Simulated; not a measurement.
# How many bands does the GW gap of NiS2 (pentagonal sheet) need?

Wanted: a G0W0 gap for NiS2 (pentagonal sheet) that is converged in bands and cutoff, or an estimate of the limit.

Main program and level: unnamed code; G0W0 on PBE, plane waves, PAW.

Most raw output is cut from this account.

In doubt: one-shot GW on d or f shells is unsure (steps 2, 3, 4, 5, 6), so the values of those runs are not to be relied on.

### 1. Starting point

The cell holds 6 atoms: 2 Ni and 4 S. Its edges and angles: a = 5.219 Å, b = 5.330 Å, c = 25.500 Å, α = 90.0°, β = 90.0°, γ = 90.0°. Vacuum lies along c.

Structure file:

```cif
data_structure
_symmetry_space_group_name_H-M 'P 1'
_symmetry_Int_Tables_number 1
_cell_length_a 5.2195
_cell_length_b 5.3296
_cell_length_c 25.5000
_cell_angle_alpha 90.000
_cell_angle_beta 90.000
_cell_angle_gamma 90.000
_cell_volume 709.34
loop_
_atom_site_label
_atom_site_type_symbol
_atom_site_fract_x
_atom_site_fract_y
_atom_site_fract_z
_atom_site_occupancy
Ni1 Ni 0.00000 0.00000 0.50000 1
Ni2 Ni 0.50000 0.50000 0.50000 1
S3 S 0.11737 0.37560 0.47745 1
S4 S 0.88263 0.62440 0.52255 1
S5 S 0.38263 0.87560 0.47745 1
S6 S 0.61737 0.12440 0.52255 1
```

The structure was relaxed with PBE. The runs that relaxed it are not among those shown. The default PAW set here is soft_2. Its files were made with PBE. The Coulomb interaction is cut off across the vacuum.

### 2. 138 empty bands, screening to 19.5 eV

G0W0 replaces the xc potential by the self-energy, built once from these orbitals. Only a window of levels is corrected, while the sums run over the empty bands that the input names.

Input file input.yaml:

```yaml
crystal:
  lattice:
    - [5.2194619928, 0.0, 0.0]
    - [0.0, 5.3295523512, 0.0]
    - [0.0, 0.0, 25.5]
  atoms:
    - { symbol: Ni, position: [0.0, 0.0, 0.5] }
    - { symbol: Ni, position: [0.5, 0.5, 0.5] }
    - { symbol: S, position: [0.1173714194, 0.3756028485, 0.4774467022] }
    - { symbol: S, position: [0.8826285806, 0.6243971515, 0.5225532978] }
    - { symbol: S, position: [0.3826285806, 0.8756028485, 0.4774467022] }
    - { symbol: S, position: [0.6173714194, 0.1243971515, 0.5225532978] }
  periodic: [true, true, false]
kpoints:
  mp_grid: { grid: [4, 4, 1] }
hamiltonian:
  xc: pbe
scf:
  occupations: { method: fixed }
gw:
  n_empty_bands: 138
  ecut_chi: 19.5
  qp_bands: [v2, c2]
  qp_kpoints: band_edges
  screening: { model: contour_deformation }
```

Launch:

```sh
dft run input.yaml --threads 8 --pin off --max-ram 17510MiB --backend cpu --events-out ev --progress --plain --runs-dir out
```

The job ended after 25 s (8 threads of Intel Xeon 6975P-C (Granite Rapids), shared host; peak memory 2.7 GiB; 2.7 min of CPU time).

This step gave:

```yaml
bands_summed: 168
plane_waves_in_the_screening_matrix: 131
q_points_in_the_mesh: 16
g0w0_gap_on_the_mesh: 2.512 eV
k_of_the_valence_top: 0.25, 0, 0
k_of_the_conduction_bottom: -0.5, -0.5, 0
starting_gap_on_the_mesh: 0.8139 eV
z_at_the_valence_top: 0.6478
z_at_the_conduction_bottom: 0.6716
least_direct_g0w0_gap_on_the_computed_points: 2.753 eV
```

The gap on the mesh goes from 0.81 eV to 2.51 eV, a correction of +1.70 eV, though a band edge has moved to another state.

### 3. 392 empty bands, screening to 39 eV

Another rung: the empty bands reach about as high as the screening cutoff, so the two stay in balance.

Changes to input.yaml since step 2:

```diff
@@ -20,4 +20,4 @@
 gw:
-  n_empty_bands: 138
-  ecut_chi: 19.5
+  n_empty_bands: 392
+  ecut_chi: 39.0
   qp_bands: [v2, c2]
```

Run time: 1.8 min. Hardware: 8 threads; peak memory 6.4 GiB; 9.8 min of CPU time.

Numbers from this step:

```yaml
bands_summed: 422
plane_waves_in_the_screening_matrix: 405
q_points_in_the_mesh: 16
g0w0_gap_on_the_mesh: 2.154 eV
k_of_the_valence_top: 0, 0, 0
k_of_the_conduction_bottom: -0.5, -0.5, 0
starting_gap_on_the_mesh: 0.8139 eV
z_at_the_valence_top: 0.6216
z_at_the_conduction_bottom: 0.6516
least_direct_g0w0_gap_on_the_computed_points: 2.398 eV
```

Against the run with 4×4×1 mesh, 138 empty bands, screening to 19.5 eV, the gap moves by −0.36 eV.

### 4. 844 empty bands, screening to 65 eV

Changes to input.yaml since step 3:

```diff
@@ -19,5 +19,6 @@
   occupations: { method: fixed }
+  convergence: { dr2_threshold: 1.0e-10 }
 gw:
-  n_empty_bands: 392
-  ecut_chi: 39.0
+  n_empty_bands: 844
+  ecut_chi: 65.0
   qp_bands: [v2, c2]
```

The job ended after 4.3 min (8 threads; peak memory 13 GiB).

Numbers from this step:

```
bands summed                                 : 874
plane waves in the screening matrix          : 853
G0W0 gap on the mesh                         : 1.928 eV
k of the valence top                         : 0, 0, 0
k of the conduction bottom                   : -0.5, -0.5, 0
starting gap on the mesh                     : 0.8139 eV
least direct G0W0 gap on the computed points : 2.205 eV
```

Against the run with 4×4×1 mesh, 392 empty bands, screening to 39 eV, the gap moves by −0.23 eV.

### 5. 1550 empty bands, screening to 97.5 eV

Changes to input.yaml since step 4:

```diff
@@ -19,6 +19,5 @@
   occupations: { method: fixed }
-  convergence: { dr2_threshold: 1.0e-10 }
 gw:
-  n_empty_bands: 844
-  ecut_chi: 65.0
+  n_empty_bands: 1550
+  ecut_chi: 97.5
   qp_bands: [v2, c2]
```

Elapsed: 22 min, on 8 threads; peak memory 15 GiB; 2 h of CPU time.

This step gave:

| Item | Value |
| --- | --- |
| bands summed | 1580 |
| plane waves in the screening matrix | 1545 |
| G0W0 gap on the mesh | 1.802 eV |
| k of the valence top | 0, 0, 0 |
| k of the conduction bottom | -0.5, -0.5, 0 |
| starting gap on the mesh | 0.8139 eV |
| least direct G0W0 gap on the computed points | 2.114 eV |

Against the run with 4×4×1 mesh, 844 empty bands, screening to 65 eV, the gap moves by −0.13 eV.

### 6. Changing the k mesh: 2×2×1 mesh, 392 empty bands, screening to 39 eV

A second mesh at equal bands and cutoff isolates the sampling error. Bands and cutoff differ from the step before, so it is read against an earlier run that matches them.

Changes to input.yaml since step 5:

```diff
@@ -14,3 +14,3 @@
 kpoints:
-  mp_grid: { grid: [4, 4, 1] }
+  mp_grid: { grid: [2, 2, 1] }
 hamiltonian:
@@ -20,4 +20,4 @@
 gw:
-  n_empty_bands: 1550
-  ecut_chi: 97.5
+  n_empty_bands: 392
+  ecut_chi: 39.0
   qp_bands: [v2, c2]
```

Wall time 17 s (8 threads); peak memory 4.1 GiB.

This step gave:

```
bands summed                                 : 422
plane waves in the screening matrix          : 405
G0W0 gap on the mesh                         : 2.095 eV
k of the valence top                         : 0, 0, 0
k of the conduction bottom                   : -0.5, -0.5, 0
starting gap on the mesh                     : 0.7989 eV
least direct G0W0 gap on the computed points : 2.347 eV
```

Against the run with 4×4×1 mesh, 392 empty bands, screening to 39 eV, the gap moves by −0.06 eV.

### 7. Convergence and cost

Times are wall times on 8 threads of Intel Xeon 6975P-C (Granite Rapids), shared host, good to a factor of about two.

```tsv
mesh	files	frequency	bands summed	cutoff (eV)	start (eV)	G0W0 (eV)	time	host memory (GiB)
4×4×1	default PAW	contour deformation	168	19.5	0.814	2.512	25 s	2.7
4×4×1	default PAW	contour deformation	422	39	0.814	2.154	1.8 min	6.4
4×4×1	default PAW	contour deformation	874	65	0.814	1.928	4.3 min	13
4×4×1	default PAW	contour deformation	1580	97.5	0.814	1.802	22 min	15
2×2×1	default PAW	contour deformation	422	39	0.799	2.095	17 s	4.1
```

How the two edges are built up, in eV (the quasiparticle level is the starting level plus Σx plus Σc less Vxc):

```tsv
run	edge	start	Σx	Σc	Vxc	Z	QP
168 bands	valence top	-5.35	-31.50	4.59	-26.22	0.65	-6.03
168 bands	conduction bottom	-4.47	-26.11	-2.01	-29.08	0.67	-3.52
422 bands	valence top	-5.28	-33.91	5.44	-28.14	0.62	-5.61
422 bands	conduction bottom	-4.47	-26.11	-1.95	-29.08	0.65	-3.46
874 bands	valence top	-5.28	-33.91	5.61	-28.14	0.61	-5.44
874 bands	conduction bottom	-4.47	-26.11	-2.01	-29.08	0.64	-3.51
1580 bands	valence top	-5.28	-33.91	5.62	-28.14	0.61	-5.43
1580 bands	conduction bottom	-4.47	-26.11	-2.13	-29.08	0.64	-3.63
```

 Where G0W0 reorders the edges (168 bands), the two states listed lie further apart at the start than the starting gap.

### 8. What came out

* 168 bands, 19.5 eV: 2.512 eV
* 422 bands, 39 eV: 2.154 eV
* 874 bands, 65 eV: 1.928 eV
* 1580 bands, 97.5 eV: 1.802 eV
* estimated limit in bands and cutoff: 1.65 eV
* mesh and start: 4×4×1, PBE

What this shows: A line in one over the bands through the two highest rungs gives 1.65 eV, −0.16 eV from the top rung; the pair below gives 1.72 eV, so the estimate is still falling. The rungs stand 0.86 eV (168 bands), 0.51 eV (422 bands), 0.28 eV (874 bands) and 0.16 eV (1580 bands) from it. From 168 to 1580 bands the gap moves by −0.71 eV while the time grows 54-fold. On the 2×2×1 mesh in place of 4×4×1 the gap differs by −0.06 eV, of which −0.02 eV is already in the start. The mesh in the plane is coarse for a sheet; gap and any exciton binding can still move on denser ones. The runs have no spin polarisation. For a closed low-spin shell that is the natural state; where a d or f shell is open it is a constraint, and the gap is then not the crystal's own. With d states at the gap, one-shot GW leans hard on its start.

[Paths, hosts, dates, memory and timing lines, banners, echoed tables and standing remarks are left out of the program output.]

[Logs are printed without paths, hosts, clocks, repeated set-up lines and the standing remarks that a program may print on its own settings, such as how far it seeks lower states.]

[Runs of the session that timed out or met a known fault of the program may be left out.]

[Cells called generated may have been cut or substituted from an entry of the Crystallography Open Database or the Materials Project.]

[Hosts, paths, dates, database ids (printed as entryN), source tags and the programs' standing remarks are cut or masked in the printed files.]
